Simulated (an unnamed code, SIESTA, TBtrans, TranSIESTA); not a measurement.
# Green-function transport: two Al(100) faces with their outer planes 4.4 Å apart

A study of how the conductance of two Al(100) faces with their outer planes 4.4 Å apart changes with the level of theory. The current runs along the third cell vector; the first and last atoms are layers of the leads.

Program: SIESTA 5.4.2, TranSIESTA 5.4.2, TBtrans 5.4.2 and the unnamed code. Level of theory: PBE, numerical atomic orbitals (DZP), PseudoDojo norm-conserving files converted to PSML; other levels are named step by step, in the first sound run; inputs show where later runs differ. Results are calculated unless marked as measured.

## Step 1: Set-up

The cell holds 12 atoms: 12 Al. Cell: a = 2.857 Å, b = 2.857 Å, c = 26.620 Å, α = 90.0°, β = 90.0°, γ = 90.0°. Regions: left electrode layer, 4 atoms (4 Al); scattering region, 4 atoms (4 Al); right electrode layer, 4 atoms (4 Al). The structure's axis is c.

Structure file:

```cif
data_structure
_symmetry_space_group_name_H-M 'P 1'
_symmetry_Int_Tables_number 1
_cell_length_a 2.8567
_cell_length_b 2.8567
_cell_length_c 26.6200
_cell_angle_alpha 90.000
_cell_angle_beta 90.000
_cell_angle_gamma 90.000
_cell_volume 217.24
loop_
_atom_site_label
_atom_site_type_symbol
_atom_site_fract_x
_atom_site_fract_y
_atom_site_fract_z
_atom_site_occupancy
Al1 Al 0.00000 0.00000 0.03794 1
Al2 Al 0.50000 0.50000 0.11382 1
Al3 Al 0.00000 0.00000 0.18971 1
Al4 Al 0.50000 0.50000 0.26559 1
Al5 Al 0.00000 0.00000 0.34147 1
Al6 Al 0.50000 0.50000 0.41736 1
Al7 Al 0.00000 0.00000 0.58264 1
Al8 Al 0.50000 0.50000 0.65853 1
Al9 Al 0.00000 0.00000 0.73441 1
Al10 Al 0.50000 0.50000 0.81029 1
Al11 Al 0.00000 0.00000 0.88618 1
Al12 Al 0.50000 0.50000 0.96206 1
```

## Step 2: Bulk run of the lead

First the electrode alone: a periodic run of one principal layer, saved for the self-energies. Its Fermi level is the reference for all that follows.

The input, ELEC.fdf:

```
SystemLabel ELEC
NumberOfAtoms 4
NumberOfSpecies 1
%block ChemicalSpeciesLabel
  1 13 Al
%endblock ChemicalSpeciesLabel
LatticeConstant 1.0 Ang
%block LatticeVectors
  2.856711 0.000000 0.000000
  0.000000 2.856711 0.000000
  0.000000 0.000000 8.080000
%endblock LatticeVectors
AtomicCoordinatesFormat Ang
%block AtomicCoordinatesAndAtomicSpecies
  0.000000 0.000000 1.010000 1
  1.428356 1.428356 3.030000 1
  0.000000 0.000000 5.050000 1
  1.428356 1.428356 7.070000 1
%endblock AtomicCoordinatesAndAtomicSpecies
XC.Functional GGA
XC.Authors PBE
PAO.BasisSize DZP
PAO.EnergyShift 0.01 Ry
PAO.SplitNorm 0.15
Mesh.Cutoff 250 Ry
ElectronicTemperature 300 K
Spin non-polarized
MaxSCFIterations 200
SCF.MustConverge true
SCF.DM.Tolerance 0.0001
SCF.H.Tolerance 0.001 eV
SCF.Mixer.Method Pulay
SCF.Mixer.Weight 0.05
SCF.Mixer.History 10
WriteMullikenPop 1
%block kgrid.MonkhorstPack
  10 0 0 0.0
  0 10 0 0.0
  0 0 12 0.0
%endblock kgrid.MonkhorstPack
Diag.ParallelOverK true
TS.HS.Save true
TS.DE.Save true
```

The run is started by

```
$ OMP_NUM_THREADS=1 mpirun -n 4 siesta ELEC.fdf > dzp.lead.out
```

What it wrote:

```text
[set-up: chosen lines alone; mixer, timer, moment and ruler lines and repeats of a warning are left out throughout]
                           *  WELCOME TO SIESTA  *
reinit: Reading from file ELEC.fdf
reinit: System Label: ELEC
%block PAO.Basis                 # Define Basis set
# WARNING: This information might be incomplete!
Al                    2                    # Species label, number of l-shells
 n=3   0   2                         # n, l, Nzeta
   6.130      4.449
   1.000      1.000
 n=3   1   2 P   1                   # n, l, Nzeta, Polarization, NzetaPol
   7.969      5.883
   1.000      1.000
%endblock PAO.Basis
siesta: System type = bulk
initatomlists: Number of atoms, orbitals, and projectors:      4    52    72
redata: Spin configuration                          = none
redata: Mesh Cutoff                                 =   250.0000 Ry
redata: Max. number of SCF Iter                     =      200
Total number of electrons:    12.000000
siesta: k-grid: Number of k-points = 660
Attempting to read DM from file... Failed...
InitMesh: MESH = 30 x 30 x 80 = 72000
InitMesh: Mesh cutoff (required, used) =   250.000   270.931 Ry
[...]
iscf     Eharris(eV)        E_KS(eV)     FreeEng(eV)     dDmax    Ef(eV) dHmax(eV)
   scf:    1     -240.429812     -251.893114     -251.897627  1.646867 -4.570558  0.068343
   scf:    2     -251.894039     -251.893577     -251.898092  0.001807 -4.572308  0.064738
   scf:    3     -251.901443     -251.897611     -251.902203  0.030882 -4.604114  0.000790
   scf:    4     -251.897614     -251.897613     -251.902203  0.000224 -4.603990  0.000418
   scf:    5     -251.897614     -251.897613     -251.902203  0.000101 -4.604233  0.000007
   scf:    6     -251.897613     -251.897613     -251.902203  0.000003 -4.604231  0.000002
SCF Convergence by DM+H criterion
max |DM_out - DM_in|         :     0.0000027960
max |H_out - H_in|      (eV) :     0.0000015354
SCF cycle converged after 6 iterations
[...]
siesta: E_KS(eV) =             -251.8976
[...]
Max    0.000001    constrained
[...]
siesta: Final energy (eV):
siesta:  Band Struct. =    -109.377197
siesta:       Kinetic =      92.431934
siesta:       Hartree =       0.375795
siesta:         Edftu =       0.000000
siesta:       Eso     =       0.000000
siesta:    Ext. field =       0.000000
siesta:         Exch. =    -100.568926
siesta:         Corr. =     -17.313047
siesta:     Bulk bias =       0.000000
siesta:   Exch.-corr. =    -117.881973
siesta:  Ion-electron =     -84.500620
siesta:       Ion-ion =    -142.322750
siesta:       Ekinion =       0.000000
siesta: D3 dispersion =       0.000000
siesta:         Total =    -251.897613
siesta:         Fermi =      -4.604231
[...]
WARNING: BASIS_ENTHALPY and BASIS_HARRIS_ENTHALPY files are deprecated. They will be removed in future releases.
[...]
Mulliken Atomic Populations:
Atom #   charge [q] valence [e]  Species
     1    -0.000000    3.000000  Al
     2     0.000000    3.000000  Al
     3    -0.000000    3.000000  Al
     4     0.000000    3.000000  Al
--------------------
 Total     0.000000
[...]
Job completed
Job completed
```

Wall time 12 s (4 MPI ranks of Arm Neoverse V2, shared host); peak memory 0.73 GiB.

This step gave:

- free energy: -251.9022 eV
- Fermi energy: -4.604 eV
- orbitals: 52
- largest coupling past the next principal layer: 0 eV

SIESTA lists orbital radii in bohr. The longest on the lead's atoms, 7.97 bohr, is 4.22 Å, so two such orbitals overlap up to 8.43 Å; the nearest atoms of layers two apart are 10.30 Å apart. The projectors of the pseudopotentials let the Hamiltonian reach a little farther than the overlap.

The open system couples each principal layer to its neighbours alone. The stored Hamiltonian has no element past the next layer.

## Step 3: Self-consistent junction, 0 V, case PBE, DZP

This step: PBE, numerical atomic orbitals (DZP), PseudoDojo norm-conserving files converted to PSML; open system by non-equilibrium Green functions (TranSIESTA 5.4.2).

Now the junction itself. A periodic cycle gives a start, then the density is found from Green functions with open boundaries, summed on a complex contour that starts below the deepest valence shell.

The input, DEV.fdf:

```
SystemLabel DEV
NumberOfAtoms 12
NumberOfSpecies 1
%block ChemicalSpeciesLabel
  1 13 Al
%endblock ChemicalSpeciesLabel
LatticeConstant 1.0 Ang
%block LatticeVectors
  2.856711 0.000000 0.000000
  0.000000 2.856711 0.000000
  0.000000 0.000000 26.620000
%endblock LatticeVectors
AtomicCoordinatesFormat Ang
%block AtomicCoordinatesAndAtomicSpecies
  0.000000 0.000000 1.010000 1
  1.428356 1.428356 3.030000 1
  0.000000 0.000000 5.050000 1
  1.428356 1.428356 7.070000 1
  0.000000 0.000000 9.090000 1
  1.428356 1.428356 11.110000 1
  0.000000 0.000000 15.510000 1
  1.428356 1.428356 17.530000 1
  0.000000 0.000000 19.550000 1
  1.428356 1.428356 21.570000 1
  0.000000 0.000000 23.590000 1
  1.428356 1.428356 25.610000 1
%endblock AtomicCoordinatesAndAtomicSpecies
XC.Functional GGA
XC.Authors PBE
PAO.BasisSize DZP
PAO.EnergyShift 0.01 Ry
PAO.SplitNorm 0.15
Mesh.Cutoff 250 Ry
ElectronicTemperature 300 K
Spin non-polarized
MaxSCFIterations 200
SCF.MustConverge true
SCF.DM.Tolerance 0.002
SCF.H.Tolerance 0.03 eV
TS.SCF.DM.Tolerance 0.0001
TS.SCF.H.Tolerance 2.205e-04 Ry
SCF.Mixer.Method Pulay
SCF.Mixer.Weight 0.05
SCF.Mixer.History 10
WriteMullikenPop 1
%block kgrid.MonkhorstPack
  10 0 0 0.0
  0 10 0 0.0
  0 0 2 0.0
%endblock kgrid.MonkhorstPack
%block TS.Elecs
  Left
  Right
%endblock TS.Elecs
%block TS.Elec.Left
  HS ELEC.TSHS
  DM-init bulk
  chemical-potential Left
  semi-inf-direction -A3
  electrode-position 1
  bulk true
  Eta 0.0001 eV
  Out-of-core true
  tbt.Out-of-core false
%endblock TS.Elec.Left
%block TS.Elec.Right
  HS ELEC.TSHS
  DM-init bulk
  chemical-potential Right
  semi-inf-direction +A3
  electrode-position end -1
  bulk true
  Eta 0.0001 eV
  Out-of-core true
  tbt.Out-of-core false
%endblock TS.Elec.Right
%block TS.ChemPots
  Left
  Right
%endblock TS.ChemPots
%block TS.ChemPot.Left
  mu V/2
  contour.eq
    begin
      C-Left
      T-Left
    end
%endblock TS.ChemPot.Left
%block TS.Contour.C-Left
  part circle
  from -30.0 eV + V/2 to -10 kT + V/2
  points 25
  method g-legendre
%endblock TS.Contour.C-Left
%block TS.Contour.T-Left
  part tail
  from prev to inf
  points 10
  method g-fermi
%endblock TS.Contour.T-Left
%block TS.ChemPot.Right
  mu -V/2
  contour.eq
    begin
      C-Right
      T-Right
    end
%endblock TS.ChemPot.Right
%block TS.Contour.C-Right
  part circle
  from -30.0 eV - V/2 to -10 kT - V/2
  points 25
  method g-legendre
%endblock TS.Contour.C-Right
%block TS.Contour.T-Right
  part tail
  from prev to inf
  points 10
  method g-fermi
%endblock TS.Contour.T-Right
TS.Elecs.Neglect.Principal true
TS.Contours.Eq.Pole 2.5 eV
%block TS.Contours.nEq
  neq
%endblock TS.Contours.nEq
%block TS.Contour.nEq.neq
  part line
  from -|V|/2 - 5 kT to |V|/2 + 5 kT
  delta 0.02 eV
  method mid-rule
%endblock TS.Contour.nEq.neq
Diag.ParallelOverK true
SaveElectrostaticPotential true
DM.UseSaveDM true
SolutionMethod transiesta
TS.Voltage 0 eV
TS.SCF.dQ.Converge false
TS.Contours.nEq.Eta 0.005 eV
```

The run is started by

```
$ OMP_NUM_THREADS=1 mpirun -n 4 siesta DEV.fdf > dzp.scf0.out
```

What it wrote:

```text
[set-up: chosen lines alone; mixer, timer, moment and ruler lines and repeats of a warning are left out throughout]
                           *  WELCOME TO SIESTA  *
reinit: Reading from file DEV.fdf
reinit: System Label: DEV
# WARNING: This information might be incomplete!
siesta: System type = bulk
initatomlists: Number of atoms, orbitals, and projectors:     12   156   216
redata: Spin configuration                          = none
redata: Mesh Cutoff                                 =   250.0000 Ry
redata: Max. number of SCF Iter                     =      200
Total number of electrons:    36.000000
siesta: k-grid: Number of k-points = 116
Electrode: Left has very few k-points in the semi-infinite direction, at least 20 is recommended.
ts: Voltage                                         =    0.0000 Volts
ts: Electronic temperature                          =  300.000000 K
ts: Solution method                                 =    BTD
ts:           >> Electrodes <<
ts: >> Left
ts:   Semi-infinite direction for electrode         = negative wrt. E3
ts:   Chemical shift                                =    0.000000 eV
ts:   Electronic temperature                        =  300.000000 K
ts:   Bulk H, S in electrode region                 =    T
ts: >> Right
ts:   Semi-infinite direction for electrode         = positive wrt. E3
ts:   Chemical shift                                =    0.000000 eV
ts:   Electronic temperature                        =  300.000000 K
ts:   Bulk H, S in electrode region                 =    T
ts:            >> Residual contour <<
ts:    Number of poles                              =   16
ts:          >> Equilibrium contour <<
 Left principal cell is perfect!
 Right principal cell is perfect!
Attempting to read DM, EDM from TSDE file... Failed...
Attempting to read DM from file... Failed...
transiesta: Initialization run using siesta
InitMesh: MESH = 30 x 30 x 256 = 230400
InitMesh: Mesh cutoff (required, used) =   250.000   255.603 Ry
[...]
iscf     Eharris(eV)        E_KS(eV)     FreeEng(eV)     dDmax    Ef(eV) dHmax(eV)
   scf:    1     -718.278765     -752.944269     -752.958716  1.646262 -4.500634 18.339986
   scf:    2     -708.337359     -742.092586     -742.106437  0.042209 -4.934867 51.299496
   scf:    3     -756.835908     -754.636335     -754.649768  0.024057 -4.593459  4.364800
   scf:    4     -754.755079     -754.749378     -754.762834  0.003544 -4.575042  0.496453
   scf:    5     -754.768250     -754.770097     -754.783241  0.009678 -4.651192  0.856752
   scf:    6     -754.760612     -754.771732     -754.785011  0.001791 -4.630442  0.858218
   scf:    7     -753.705272     -754.398460     -754.411886  0.022602 -4.615796  9.211462
   scf:    8     -754.777693     -754.778169     -754.791353  0.009846 -4.784558  0.392171
   scf:    9     -754.580902     -754.705465     -754.718961  0.002480 -4.838202  3.421111
   scf:   10     -754.716175     -754.710869     -754.724351  0.000143 -4.836370  3.291710
   scf:   11     -754.620069     -754.754040     -754.767006  0.008428 -4.779691  2.435919
   scf:   12     -754.786665     -754.772639     -754.785600  0.000586 -4.794077  1.455126
   scf:   13     -754.780524     -754.782949     -754.795948  0.001217 -4.816736  0.159056
   scf:   14     -754.783104     -754.783097     -754.796087  0.000115 -4.814452  0.003174
SCF Convergence by DM+H criterion
max |DM_out - DM_in|         :     0.0001149518
max |H_out - H_in|      (eV) :     0.0031742192
SCF cycle converged after 14 iterations
[...]
*  WELCOME TO TRANSIESTA  *
[...]
transiesta: Initializing bulk DM in electrodes.
[...]
transiesta: Charge distribution, target =     36.00000
Total charge                  [Q]  :     36.02273
Device                        [D]  :     10.97492
Left                          [E1] :    10.80460
Left                 / device [C1] :     1.12160
Right                         [E2] :    10.80460
Right                / device [C2] :     1.12160
Other                         [O]  :      1.19540
Excess charge                [dQ]  :  2.27286E-02
ts-q:         D        E1        C1        E2        C2         dQ
ts-q:    11.386    10.805     1.298    10.805     1.299  0.787E+00
[...]
iscf     Eharris(eV)        E_KS(eV)     FreeEng(eV)     dDmax    Ef(eV) dHmax(eV)
ts-scf:    1    -1015.935100    -1018.201325    -1018.201325  0.068703 -4.814452 14.416189
ts-q:   111.012    10.805  -101.532    10.805  -101.734 -0.105E+03
ts-scf:    2   304690.323075    51317.183936    51317.183936 88.803723 -4.814452**********
ts-q:    11.408    10.805     0.745    10.805     0.755 -0.287E+00
ts-scf:    3    -1836.536391    -1005.111510    -1005.111510 88.789574 -4.814452  7.843284
ts-q:    11.350    10.805     1.165    10.805     1.126  0.446E+00
ts-scf:    4    -1018.210097    -1015.344681    -1015.344681  0.161721 -4.814452 11.833514
ts-q:    11.348    10.805     1.144    10.805     1.147  0.444E+00
[... further lines left out ...]
ts-q:    11.037    10.805     1.124    10.805     1.129  0.944E-01
ts-scf:   12    -1012.675922    -1012.957022    -1012.957022  0.013663 -4.814452  2.241367
ts-q:    11.059    10.805     1.118    10.805     1.124  0.106E+00
ts-scf:   13    -1013.071150    -1013.021859    -1013.021859  0.004801 -4.814452  2.734701
ts-q:    11.002    10.805     1.120    10.805     1.123  0.493E-01
ts-scf:   14    -1012.009118    -1012.517941    -1012.517941  0.011246 -4.814452  1.127977
ts-q:    10.989    10.805     1.115    10.805     1.116  0.237E-01
ts-scf:   15    -1011.963955    -1012.242477    -1012.242477  0.003996 -4.814452  0.514616
ts-q:    10.967    10.805     1.104    10.805     1.104 -0.206E-01
ts-scf:   16    -1011.237636    -1011.756021    -1011.756021  0.006089 -4.814452  0.414138
ts-q:    10.983    10.805     1.112    10.805     1.112  0.114E-01
ts-scf:   17    -1012.456033    -1012.106012    -1012.106012  0.003831 -4.814452  0.231097
ts-q:    10.975    10.805     1.109    10.805     1.109 -0.267E-02
ts-scf:   18    -1011.792145    -1011.951614    -1011.951614  0.001606 -4.814452  0.058923
ts-q:    10.976    10.805     1.110    10.805     1.110 -0.325E-04
ts-scf:   19    -1012.011156    -1011.981042    -1011.981042  0.000333 -4.814452  0.007802
ts-q:    10.975    10.805     1.109    10.805     1.109 -0.144E-02
ts-scf:   20    -1011.949705    -1011.965581    -1011.965581  0.000177 -4.814452  0.025926
ts-q:    10.976    10.805     1.109    10.805     1.110 -0.345E-03
ts-scf:   21    -1011.989006    -1011.977146    -1011.977146  0.000159 -4.814452  0.002077
ts-q:    10.976    10.805     1.109    10.805     1.109 -0.621E-03
ts-scf:   22    -1011.970562    -1011.973893    -1011.973893  0.000060 -4.814452  0.007843
ts-q:    10.976    10.805     1.110    10.805     1.110 -0.308E-03
ts-scf:   23    -1011.980581    -1011.977194    -1011.977194  0.000044 -4.814452  0.000554
SCF Convergence by DM+H criterion
max |DM_out - DM_in|         :     0.0000438568
max |H_out - H_in|      (eV) :     0.0005542447
     Q(TS) - Q(dev)          :    -0.0003084907
SCF cycle converged after 23 iterations
[...]
siesta: E_KS(eV) =             -754.6376
[...]
Max    0.279826    constrained
[...]
Max    0.279826    constrained
[...]
transiesta: Charge distribution, target =     36.00000
Total charge                  [Q]  :     35.99969
Device                        [D]  :     10.97604
Left                          [E1] :    10.80460
Left                 / device [C1] :     1.10953
Right                         [E2] :    10.80460
Right                / device [C2] :     1.10952
Other                         [O]  :      1.19540
Excess charge                [dQ]  : -3.08491E-04
[...]
siesta: Final energy (eV):
siesta:  Band Struct. =    -331.435506
siesta:       Kinetic =     272.701367
siesta:       Hartree =     229.704215
siesta:         Edftu =       0.000000
siesta:       Eso     =       0.000000
siesta:    Ext. field =       0.000000
siesta:         Exch. =    -299.607293
siesta:         Corr. =     -51.092099
siesta:     Bulk bias =       0.000000
siesta:   Exch.-corr. =    -350.699392
siesta:  Ion-electron =    -713.283114
siesta:       Ion-ion =    -193.060636
siesta:       Ekinion =       0.000000
siesta: D3 dispersion =       0.000000
siesta:         Total =    -754.637560
ts:         E-dN  =       0.000000
ts:     Band Stru =    -120.048475
ts:       Kinetic =      95.132011
ts:      Ion-elec =    -793.053391
ts:         Total =   -1011.977194
siesta:         Fermi =      -4.814452
siesta: Atomic forces (eV/Ang):
siesta:      1    0.000001    0.000001   -0.000121
siesta:      2   -0.000001   -0.000001    0.004203
siesta:      3    0.000001   -0.000001   -0.015440
siesta:      4   -0.000001   -0.000001   -0.233735
siesta:      5    0.000001    0.000003   -0.035017
siesta:      6   -0.000000   -0.000001    0.279826
siesta:      7    0.000001    0.000000   -0.279529
siesta:      8   -0.000001    0.000001    0.035170
siesta:      9    0.000001    0.000001    0.233766
siesta:     10   -0.000001   -0.000002    0.015322
siesta:     11    0.000001    0.000001   -0.004383
siesta:     12   -0.000001   -0.000001   -0.000062
siesta: ----------------------------------------
siesta:    Tot    0.000000    0.000000   -0.000000
[...]
WARNING: BASIS_ENTHALPY and BASIS_HARRIS_ENTHALPY files are deprecated. They will be removed in future releases.
[...]
Mulliken Atomic Populations:
Atom #   charge [q] valence [e]  Species
     1    -0.000000    3.000000  Al
     2    -0.000025    3.000025  Al
     3    -0.000215    3.000215  Al
     4     0.043175    2.956825  Al
     5     0.044691    2.955309  Al
     6    -0.087476    3.087476  Al
     7    -0.087479    3.087479  Al
     8     0.044701    2.955299  Al
     9     0.043176    2.956824  Al
    10    -0.000212    3.000212  Al
    11    -0.000026    3.000026  Al
    12     0.000000    3.000000  Al
--------------------
 Total     0.000308
[...]
Job completed
Job completed
```

Run time: 98 s. Hardware: 4 MPI ranks; peak memory 0.94 GiB.

Numbers from this step:

* orbitals: 156
* excess charge of the open region: -3.08e-4 e

The open region is not held to a fixed charge; it ends 3.1e-4 electron under neutrality, which is small.

[end of part 1 of 4]

[Logs are printed without paths, hosts, clocks, repeated set-up lines and the standing remarks that a program may print on its own settings, such as how far it seeks lower states.]

[Hosts, paths, dates, database ids (printed as entryN), source tags and the programs' standing remarks are cut or masked in the printed files.]

[The hand estimate by Mott's formula is printed only where it lies within 25 % of the full integral.]
